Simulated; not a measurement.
# Minibands of CdBr2/MgBr2 superlattices, part 3 of 4

How do the layer thicknesses change the gap of CdBr2/MgBr2? The crystals are CdBr2 1T layers and MgBr2 1T layers, on a common net of side 3.915 Å (-2.1 % and +2.2 % against typed lattice constants near PBE's). Layer spacings come from each crystal relaxed along the normal on that net, and the joins take the mean spacing. The stacks are then relaxed. The first steps treat the bulk crystals alone.

PBE+D3(BJ) DFT, plane waves, PAW files (the session's first sound run).

So far, gap on path (eV): step 3 (band edges, strain -0.0212, crystal CdBr2 1T layers) 2.83; step 5 (band edges, strain 0.0222, crystal MgBr2 1T layers) 4.04; step 7 (band edges of the superlattice, atomic layers of each crystal 3×3) 3.25.

## (8) Minibands and complex bands along the stacking, atomic layers of each crystal 3×3, gap between the searched band edges 3.25095 eV

This step: PBE DFT, plane waves, PAW files; complex bands by layer matching along the plane's normal.

The whole cell is now the period, so open channels are minibands and Im kz is the decay through the stack.

input.yaml reads:

```yaml
crystal:
  lattice:
    - [3.915, 0.0, 0.0]
    - [-1.9575, 3.3904894558, 0.0]
    - [0.0, 0.0, 12.5799468689]
  atoms:
    - { symbol: Br, position: [0.3333333333, 0.6666666667, 0.0] }
    - { symbol: Cd, position: [0.0, 0.0, 0.1285908198] }
    - { symbol: Br, position: [0.6666666667, 0.3333333333, 0.2571816396] }
    - { symbol: Br, position: [0.3333333333, 0.6666666667, 0.5112521044] }
    - { symbol: Mg, position: [0.0, 0.0, 0.6285908198] }
    - { symbol: Br, position: [0.6666666667, 0.3333333333, 0.7459295353] }
kpoints:
  mp_grid: { grid: [8, 8, 2] }
scf:
  occupations: { method: fixed }
  max_iter: 120
hamiltonian:
  xc: pbe
output:
  eigenvalues: true
  transmission:
    leads: [[0, 0]]
    kpoints: [[0.0, 0.0], [0.5, 0.0]]
    e_range: [-1.5, 4.75]
    de: 0.09
```

On the command line:

```sh
$ dft run input.yaml --threads 4 --pin off --max-ram 10240MiB --backend cpu --events-out ev --progress --plain --runs-dir out
```

Numbers of over 12 decimals in the logs are rounded to 6 here.

The log of the run:

```text
[...]
Crystal: 6 atoms, lattice volume = 166.983 Å³
Basis set: ecut = 420 eV, 3295 PW (Γ)
Bands: 35, of which v1, the nominal top of the filled ones, is band 29 counted from 1 (28 counted from 0)
Symmetry: 12 space group operations
[...]
k-points: 20 of 128
[...]
SCF iter   1: F=—  HF=-21318.038023 eV  |F-HF|=—  |Δ(HF+E_count)|=         —  Δρ=6.79e-4  dr2=5.83e-3  ethr=1.77e-3  ⟨swp⟩=5.8  Hψ=2559  notcnv=0  defer=77
[...]
SCF iter   7: F=-21318.037483 eV  HF=-21318.037483 eV  |F-HF|=1.51e-8  |Δ(HF+E_count)|=   1.76e-7  Δρ=4.18e-6  dr2=5.51e-8  ethr=1.72e-10  ⟨swp⟩=13.6  Hψ=3171  notcnv=0
SCF 1 converged in 7 iterations: F = -21318.037483 eV  dr2 = 5.51e-8
[...]
transmission: 23 of 46 steps passed
transmission: 46 of 46 steps passed
SCF converged after 7 iterations
Free energy (F): -21318.037483 eV
[...]
Internal energy: -21318.037483 eV  (E = F + TS)
E sigma→0 (E₀):  -21318.037483 eV
Fermi energy:    3.551343 eV
[...]
--- Band table (eV; the first three rows and the last of 20) ---
  k-point 0: bands = [... 25 lower, 3.1750, 3.4105, 3.5480, 3.5480, 6.8023, 8.4400, 9.0257, 9.2012, ... 2 higher]
  k-point 1: bands = [... 25 lower, 3.1334, 3.1334, 3.5513, 3.5513, 7.0925, 8.1099, 9.0937, 9.2226, ... 2 higher]
  k-point 2: bands = [... 25 lower, 3.0599, 3.1000, 3.4549, 3.5192, 7.3229, 8.7829, 9.6223, 9.7506, ... 2 higher]
  k-point 19: bands = [... 25 lower, 2.6219, 2.6915, 2.9967, 3.0767, 7.8100, 9.4712, 10.5689, 10.8949, ... 2 higher]
--- Transmission ---
  basis      : 121 plane waves across, 23 finite elements along
  points     : 2, as listed
  energies   : 70 from -1.500000 to 4.710000 eV about the Fermi level, 0.090000 eV apart; the leads are filled to 1.625475 eV, and channels, transmission and decay are at 1.650000 eV
  crystal 0  : Br4Cd1Mg1, at the sites [0, 0], period 12.5799 Å: whole cells are its period
    offset         : up to 0.0000 Å between an atom of the period and one for which it stands
    channels       : 0.000000e0 a spin
    conductance    : none, the energies end too early or step too widely for 300 K: set another output.transmission.e_range or a lower de, or, where they end at an eighth of basis.ecutwfc, a higher one
    slowest decay  : 0.2523 /Å at (0.0000, 0.0000)
```

It took 13 s on 4 threads of Intel Xeon Platinum 8259CL at 2.50GHz (Skylake/Cascade Lake), shared host; peak memory 0.66 GiB.

This step gave:

- decay constant at the filling level, zone centre: 0.2523 Å⁻¹
- decay constant at the filling level, slowest listed point: 0.2523 Å⁻¹

Lower lead, k parallel (0, 0); values up to 1.433 1/Å, a degenerate pair printed once or twice; energies at which all values exceed this have no row. Im kz of the slowest decaying states against energy, zero at the highest filled level on the SCF mesh:

```csv
energy (eV),decay 1 (Å⁻¹),decay 2 (Å⁻¹),decay 3 (Å⁻¹),decay 4 (Å⁻¹)
-1.50,0.0365,0.793,1.30,-
-1.23,0.685,1.28,-,-
-0.96,0.518,1.26,-,-
-0.78,0.0294,0.128,1.24,-
-0.51,0.165,1.22,-,-
-0.24,0.297,1.20,-,-
0.03,0.113,0.303,1.18,-
0.21,0.156,0.515,1.16,-
0.48,0.196,0.644,1.14,-
0.75,0.222,0.725,1.11,-
1.02,0.239,0.783,1.09,1.43
1.20,0.246,0.814,1.07,1.39
1.47,0.252,0.852,1.04,1.33
1.74,0.252,0.882,1.02,1.28
2.01,0.246,0.908,0.988,1.24
2.19,0.238,0.923,0.969,1.21
2.46,0.220,0.939,0.944,1.16
2.73,0.192,0.908,0.966,1.12
3.00,0.144,0.875,1.00,1.05
3.18,0.0818,0.853,1.02,1.34
3.45,0.818,1.00,1.33,-
3.72,0.0974,0.780,0.987,1.31
3.99,0.123,0.739,0.970,1.30
4.17,0.120,0.710,0.957,1.29
4.44,0.0816,0.662,0.938,1.28
4.71,0.607,0.918,1.27,-
```

Lower lead, k parallel (0.5, 0); values up to 1.433 1/Å, a degenerate pair printed once or twice; energies at which all values exceed this have no row. The Im kz of the slowest decaying states by energy, zero at the highest filled level on the SCF mesh:

```csv
energy (eV),decay 1 (Å⁻¹),decay 2 (Å⁻¹),decay 3 (Å⁻¹),decay 4 (Å⁻¹)
-1.50,0.0384,0.0488,0.276,1.32
-1.23,0.149,0.251,1.31,-
-0.96,0.100,0.192,0.201,1.31
-0.78,0.170,1.31,-,-
-0.51,0.119,0.202,0.244,1.31
-0.24,0.174,0.233,1.32,-
0.03,0.296,0.347,1.37,-
0.21,0.323,0.418,-,-
0.48,0.351,0.486,1.32,-
0.75,0.370,0.532,1.24,-
1.02,0.383,0.566,1.18,-
1.20,0.389,0.584,1.15,-
1.47,0.395,0.605,1.10,-
1.74,0.396,0.621,1.06,-
2.01,0.394,0.634,1.02,-
2.19,0.390,0.640,0.996,-
2.46,0.382,0.647,0.958,-
2.73,0.369,0.651,0.921,-
3.00,0.351,0.653,0.883,-
3.18,0.335,0.653,0.857,-
3.45,0.299,0.651,0.818,-
3.72,0.0406,0.297,0.647,0.777
3.99,0.234,0.294,0.642,0.735
4.17,0.264,0.282,0.638,0.705
4.44,0.252,0.284,0.629,0.658
4.71,0.200,0.292,0.606,0.619
```

At the listed wavevectors the last open channel is at -0.15 eV and the next at +3.27 eV on the grid. At +1.65 eV, the grid energy nearest the filling level (the middle of the gap on the SCF mesh), the slowest state at the listed wavevectors decays with κ = 0.252 Å⁻¹, its amplitude falling by e over 4.0 Å.

## (9) Relaxing the interfaces, stack CdBr2 3 / MgBr2 6, atomic layers of each crystal 3×6

This step: PBE+D3(BJ) DFT, plane waves, PAW files.

System of this step: CdBr2 (3) / MgBr2 (6). The cell holds 9 atoms: 6 Br, 1 Cd and 2 Mg. Cell: a = 3.915 Å, b = 3.915 Å, c = 18.762 Å, α = 90.0°, β = 90.0°, γ = 120.0°. Regions: 0: CdBr2, 3 atoms (2 Br and 1 Cd); 1: MgBr2, 6 atoms (4 Br and 2 Mg). The structure's axis is c.

The stack is relaxed at a fixed cell, since the spacings at the joins were only estimated. The total length stays as laid.

input.yaml reads:

```yaml
crystal:
  lattice:
    - [3.915, 0.0, 0.0]
    - [-1.9575, 3.3904894558, 0.0]
    - [0.0, 0.0, 18.762042623]
  atoms:
    - { symbol: Br, position: [0.3333333333, 0.6666666667, 0.0] }
    - { symbol: Cd, position: [0.0, 0.0, 0.0862201261] }
    - { symbol: Br, position: [0.6666666667, 0.3333333333, 0.1724402522] }
    - { symbol: Br, position: [0.3333333333, 0.6666666667, 0.3427944621] }
    - { symbol: Mg, position: [0.0, 0.0, 0.4214700539] }
    - { symbol: Br, position: [0.6666666667, 0.3333333333, 0.5001456457] }
    - { symbol: Br, position: [0.3333333333, 0.6666666667, 0.6722946066] }
    - { symbol: Mg, position: [0.0, 0.0, 0.7509701983] }
    - { symbol: Br, position: [0.6666666667, 0.3333333333, 0.8296457901] }
kpoints:
  mp_grid: { grid: [8, 8, 2] }
scf:
  occupations: { method: fixed }
  max_iter: 120
hamiltonian:
  xc: pbe
  dispersion: d3bj
output:
  eigenvalues: false
  forces: true
relax:
  f_tol: 0.02
  max_steps: 40
```

The log of the run:

```text
[...]
Crystal: 9 atoms, lattice volume = 249.043 Å³
Basis set: ecut = 420 eV, 4935 PW (Γ), exchange–correlation on 54×54×256 points (8 copies of the dense FFT grid, shifted against one another)
Bands: 50, of which v1, the nominal top of the filled ones, is band 41 counted from 1 (40 counted from 0)
Symmetry: 12 space group operations
[...]
k-points: 20 of 128
[...]
SCF iter   1: F=—  HF=-28815.051364 eV  |F-HF|=—  |Δ(HF+E_count)|=         —  Δρ=6.32e-4  dr2=1.22e-2  ethr=1.77e-3  ⟨swp⟩=5.5  Hψ=3734  notcnv=0  defer=113
[...]
SCF iter   6: F=-28815.048879 eV  HF=-28815.048880 eV  |F-HF|=3.66e-7  |Δ(HF+E_count)|=   5.91e-7  Δρ=1.86e-5  dr2=1.00e-6  ethr=7.95e-9  ⟨swp⟩=3.0  Hψ=3584  notcnv=0
SCF 1 converged in 6 iterations: F = -28815.048879 eV  dr2 = 1.00e-6
[...]
relax step   1: F+E_penalty+E_count = -28815.04887935 eV  Δ(F+E_penalty+E_count) = +0.000e0 eV  max|allowed force component| = 2.321e-3 eV/Å  Δτ_max = 0.0000 Å  (6 SCF iters, dr2 threshold 1.00e-5 eV, accepted)
[...]
SCF iter   3: F=-28815.048880 eV  HF=-28815.048880 eV  |F-HF|=5.15e-8  |Δ(HF+E_count)|=   1.24e-7  Δρ=3.42e-6  dr2=5.20e-8  ethr=1.22e-10  ⟨swp⟩=4.0  Hψ=3038  notcnv=0
SCF 2 converged in 3 iterations: F = -28815.048880 eV  dr2 = 5.20e-8
relax step   2: F+E_penalty+E_count = -28815.04887986 eV  Δ(F+E_penalty+E_count) = -5.099e-7 eV  max|allowed force component| = 2.357e-3 eV/Å  Δτ_max = 0.0000 Å  (3 SCF iters, accepted)
SCF converged after 3 iterations
Free energy (F): -28815.048880 eV
[...]
Internal energy: -28815.048880 eV  (E = F + TS)
E sigma→0 (E₀):  -28815.048880 eV
Fermi energy:    3.239769 eV
[...]
--- Forces (eV/Å), atoms counted from 1 ---
  atom   1  Br     0.00000000     0.00000000    -0.00045141
  atom   2  Cd     0.00000000     0.00000000     0.00000000
  atom   3  Br    -0.00000000    -0.00000000     0.00045141
  atom   4  Br     0.00000000     0.00000000    -0.00068860
  atom   5  Mg    -0.00000000    -0.00000000    -0.00042105
  atom   6  Br    -0.00000000    -0.00000000     0.00235740
  atom   7  Br     0.00000000     0.00000000    -0.00235740
  atom   8  Mg     0.00000000     0.00000000     0.00042105
  atom   9  Br    -0.00000000    -0.00000000     0.00068860
  max |Σ_I F_I| component: 2.78e-17 eV/Å
--- Relaxed structure (2 steps of the walk, 2 accepted, 0 SCFs on fresh bases) ---
  F+E_penalty+E_count = -28815.04887986 eV   max|allowed force component| = 2.357e-3 eV/Å
  atoms:
    - { symbol: Br, position: [0.333333, 0.666667, 1.1111096610684332e-11] }
    - { symbol: Cd, position: [0.0, 0.0, 0.086220] }
    - { symbol: Br, position: [0.666667, 0.333333, 0.172440] }
    - { symbol: Br, position: [0.333333, 0.666667, 0.342794] }
    - { symbol: Mg, position: [0.0, 0.0, 0.421470] }
    - { symbol: Br, position: [0.666667, 0.333333, 0.500146] }
    - { symbol: Br, position: [0.333333, 0.666667, 0.672295] }
    - { symbol: Mg, position: [0.0, 0.0, 0.750970] }
    - { symbol: Br, position: [0.666667, 0.333333, 0.829646] }
[...]
```

The job ended after 4.2 s (4 threads; peak memory 0.78 GiB; 15 s of CPU time).

Hardly anything moved in the relaxation; the energy changed by under 0.2 meV an atom.

This step gave:

```yaml
free_energy: -28815.0489 eV
fermi_energy: 3.240 eV
```

The largest force component on a free atom ends at 0.0024 eV/Å.

## (10) Band edges of the superlattice, atomic layers of each crystal 3×6

This step: PBE DFT, plane waves, PAW files.

Another period, with its own band edges.

Changes to input.yaml since step 9:

```diff
@@ -17,2 +17,3 @@
   mp_grid: { grid: [8, 8, 2] }
+  band_path: { path: [VBM, CBM], npoints: 24 }
 scf:
@@ -22,8 +23,6 @@
   xc: pbe
-  dispersion: d3bj
 output:
-  eigenvalues: false
-  forces: true
-relax:
-  f_tol: 0.02
-  max_steps: 40
+  eigenvalues: true
+  write_potential: true
+  write_density: true
+  volumetric_format: npy
```

The log of the run:

```text
[...]
Crystal: 9 atoms, lattice volume = 249.043 Å³
Basis set: ecut = 420 eV, 4935 PW (Γ)
Bands: 50, of which v1, the nominal top of the filled ones, is band 41 counted from 1 (40 counted from 0)
Symmetry: 12 space group operations
[...]
k-points: 20 of 128
[...]
SCF iter   1: F=—  HF=-28812.690985 eV  |F-HF|=—  |Δ(HF+E_count)|=         —  Δρ=6.32e-4  dr2=1.22e-2  ethr=1.77e-3  ⟨swp⟩=5.5  Hψ=3734  notcnv=0  defer=113
[...]
SCF iter   7: F=-28812.688472 eV  HF=-28812.688472 eV  |F-HF|=1.53e-8  |Δ(HF+E_count)|=   1.13e-7  Δρ=4.45e-6  dr2=6.83e-8  ethr=1.22e-10  ⟨swp⟩=24.4  Hψ=6467  notcnv=0
SCF 1 converged in 7 iterations: F = -28812.688472 eV  dr2 = 6.83e-8
[...]
SCF converged after 7 iterations
Free energy (F): -28812.688472 eV
[...]
Internal energy: -28812.688472 eV  (E = F + TS)
E sigma→0 (E₀):  -28812.688472 eV
Fermi energy:    3.239857 eV
[...]
--- Band table (eV; the first three rows and the last of 20) ---
  k-point 0: bands = [... 37 lower, 2.8632, 3.1522, 3.2398, 3.2398, 6.5816, 7.7418, 8.0879, 8.7668, ... 5 higher]
  k-point 1: bands = [... 37 lower, 2.8454, 2.9125, 3.2399, 3.2399, 6.6559, 7.5416, 8.2637, 8.7387, ... 5 higher]
  k-point 2: bands = [... 37 lower, 2.8168, 2.8397, 3.1587, 3.2094, 7.0619, 8.1972, 8.5320, 9.3407, ... 5 higher]
  k-point 19: bands = [... 37 lower, 2.4163, 2.4777, 2.7830, 2.8600, 7.4844, 9.0407, 9.3110, 10.1144, ... 5 higher]
```

Run time: 14 s. Hardware: 4 threads; peak memory 0.74 GiB.

This step gave:

```
free energy         : -28812.6885 eV
gap on the k-mesh   : 3.342 eV
gap on path         : 3.342 eV, by band count; negative where bands overlap
edge places on path : 0, 0.1674 1/A along the path
```

The electronic bands at the labelled points (eV, zero at the Fermi level (highest filled level under fixed occupations); v1 is the highest filled band, c1 the lowest empty one):

```csv
point,v4,v3,v2,v1,c1,c2,c3,c4
VBM,-0.39,-0.33,0.00,0.00,3.42,4.30,5.02,5.50
halfway,-0.38,-0.17,0.00,0.00,3.38,4.39,4.95,5.51
CBM,-0.38,-0.09,0.00,0.00,3.34,4.50,4.85,5.53
```

The searched edges give 3.34 eV, as on the mesh.

For the gap on path, step 7 gave 3.25 eV; this run, with 9 atoms and atomic layers of each crystal 3×6, gives 3.34 eV.

## (11) Minibands and complex bands along the stacking, atomic layers of each crystal 3×6

This step: PBE DFT, plane waves, PAW files; complex bands by layer matching along the plane's normal.

The whole cell is now the period, so open channels are minibands and Im kz is the decay through the stack.

Changes to input.yaml since step 10:

```diff
@@ -17,3 +17,2 @@
   mp_grid: { grid: [8, 8, 2] }
-  band_path: { path: [VBM, CBM], npoints: 24 }
 scf:
@@ -25,4 +24,6 @@
   eigenvalues: true
-  write_potential: true
-  write_density: true
-  volumetric_format: npy
+  transmission:
+    leads: [[0, 0]]
+    kpoints: [[0.0, 0.0], [0.5, 0.0]]
+    e_range: [-1.5, 4.84]
+    de: 0.09
```

The log of the run:

```text
[...]
Crystal: 9 atoms, lattice volume = 249.043 Å³
Basis set: ecut = 420 eV, 4935 PW (Γ)
Bands: 50, of which v1, the nominal top of the filled ones, is band 41 counted from 1 (40 counted from 0)
Symmetry: 12 space group operations
[...]
k-points: 20 of 128
[...]
SCF iter   1: F=—  HF=-28812.690985 eV  |F-HF|=—  |Δ(HF+E_count)|=         —  Δρ=6.32e-4  dr2=1.22e-2  ethr=1.77e-3  ⟨swp⟩=5.5  Hψ=3734  notcnv=0  defer=113
[...]
SCF iter   7: F=-28812.688472 eV  HF=-28812.688472 eV  |F-HF|=1.53e-8  |Δ(HF+E_count)|=   1.13e-7  Δρ=4.45e-6  dr2=6.83e-8  ethr=1.22e-10  ⟨swp⟩=24.4  Hψ=6467  notcnv=0
SCF 1 converged in 7 iterations: F = -28812.688472 eV  dr2 = 6.83e-8
[...]
transmission: 36 of 72 steps passed
transmission: 72 of 72 steps passed
SCF converged after 7 iterations
Free energy (F): -28812.688472 eV
[...]
Internal energy: -28812.688472 eV  (E = F + TS)
E sigma→0 (E₀):  -28812.688472 eV
Fermi energy:    3.239857 eV
[...]
--- Band table (eV; the first three rows and the last of 20) ---
  k-point 0: bands = [... 37 lower, 2.8632, 3.1522, 3.2398, 3.2398, 6.5816, 7.7418, 8.0879, 8.7668, ... 5 higher]
  k-point 1: bands = [... 37 lower, 2.8454, 2.9125, 3.2399, 3.2399, 6.6559, 7.5416, 8.2637, 8.7387, ... 5 higher]
  k-point 2: bands = [... 37 lower, 2.8168, 2.8397, 3.1587, 3.2094, 7.0619, 8.1972, 8.5320, 9.3407, ... 5 higher]
  k-point 19: bands = [... 37 lower, 2.4163, 2.4777, 2.7830, 2.8600, 7.4844, 9.0407, 9.3110, 10.1144, ... 5 higher]
--- Transmission ---
  basis      : 121 plane waves across, 36 finite elements along
  points     : 2, as listed
[...]
crystal 0  : Br6Mg2Cd1, at the sites [0, 0], period 18.7620 Å: whole cells are its period
[...]
channels       : 0.000000e0 a spin
[...]
slowest decay  : 0.2610 /Å at (0.0000, 0.0000)
```

Wall time 20 s (4 threads); peak memory 0.81 GiB.

This step gave:

```yaml
decay_constant_at_the_filling_level_zone_centre: 0.2610 Å⁻¹
decay_constant_at_the_filling_level_slowest_listed_point: 0.261 Å⁻¹
```

Lower lead, k parallel (0, 0); values up to 0.9605 1/Å, a degenerate pair printed once or twice; energies at which all values exceed this have no row. The Im kz of the slowest decaying states by energy, zero at the highest filled level on the SCF mesh:

```csv
energy (eV),decay 1 (Å⁻¹),decay 2 (Å⁻¹),decay 3 (Å⁻¹),decay 4 (Å⁻¹)
-1.50,0.0628,0.785,-,-
-1.23,0.669,-,-,-
-0.96,0.007,0.486,-,-
-0.78,0.171,-,-,-
-0.51,0.162,-,-,-
-0.24,0.330,-,-,-
0.03,0.0966,0.401,-,-
0.30,0.166,0.622,-,-
0.48,0.194,0.695,-,-
0.75,0.223,0.778,-,-
1.02,0.242,0.845,-,-
1.29,0.254,0.910,-,-
1.56,0.260,-,-,-
1.74,0.261,-,-,-
2.01,0.258,-,-,-
2.28,0.249,0.955,-,-
2.55,0.233,0.936,0.944,-
2.82,0.207,0.904,0.935,-
3.00,0.180,0.882,0.929,-
3.27,0.099,0.848,0.920,-
3.54,0.102,0.811,0.910,-
3.81,0.126,0.772,0.899,-
4.08,0.105,0.730,0.887,-
4.26,0.0513,0.699,0.879,-
4.53,0.0326,0.649,0.865,-
4.80,0.0421,0.591,0.850,0.955
```

Lower lead, k parallel (0.5, 0); values up to 0.9605 1/Å, a degenerate pair printed once or twice; energies at which all values exceed this have no row. Im kz of the slowest decaying states against energy, zero at the highest filled level on the SCF mesh:

```csv
energy (eV),decay 1 (Å⁻¹),decay 2 (Å⁻¹),decay 3 (Å⁻¹),decay 4 (Å⁻¹)
-1.5000,0.0607,0.270,-,-
-1.2300,0.168,0.243,-,-
-0.9600,0.0965,0.167,0.185,-
-0.7800,0.0815,0.125,-,-
-0.5100,0.143,0.215,0.252,-
-0.2400,0.216,0.255,0.285,-
0.0300,0.290,0.327,0.395,-
0.2100,0.321,0.348,0.456,-
0.4800,0.353,0.370,0.516,-
0.7500,0.376,0.386,0.558,-
1.0200,0.393,0.396,0.589,-
1.2900,0.403,0.613,-,-
1.4700,0.405,0.408,0.625,-
1.7400,0.405,0.413,0.640,-
2.0100,0.401,0.414,0.652,-
2.2800,0.394,0.412,0.659,0.946
2.4600,0.386,0.409,0.663,0.922
2.7300,0.372,0.403,0.667,0.886
3.0000,0.351,0.393,0.668,0.849
3.2700,0.320,0.381,0.667,0.812
3.5400,0.266,0.365,0.664,0.773
3.7200,0.140,0.352,0.661,0.746
3.9900,0.255,0.330,0.655,0.703
4.2600,0.277,0.301,0.648,0.658
4.5300,0.261,0.277,0.609,0.639
4.7100,0.222,0.268,0.572,0.632
```

At the listed wavevectors the last open channel is at -0.15 eV and the next at +3.36 eV on the grid. At +1.65 eV, the grid energy nearest the filling level (the middle of the gap on the SCF mesh), the slowest state at the listed wavevectors decays with κ = 0.261 Å⁻¹, its amplitude falling by e over 3.8 Å.

[end of part 3 of 4]

[Logs are printed without paths, hosts, clocks, repeated set-up lines and the standing remarks that a program may print on its own settings, such as how far it seeks lower states.]

[Hosts, paths, dates, database ids (printed as entryN), source tags and the programs' standing remarks are cut or masked in the printed files.]
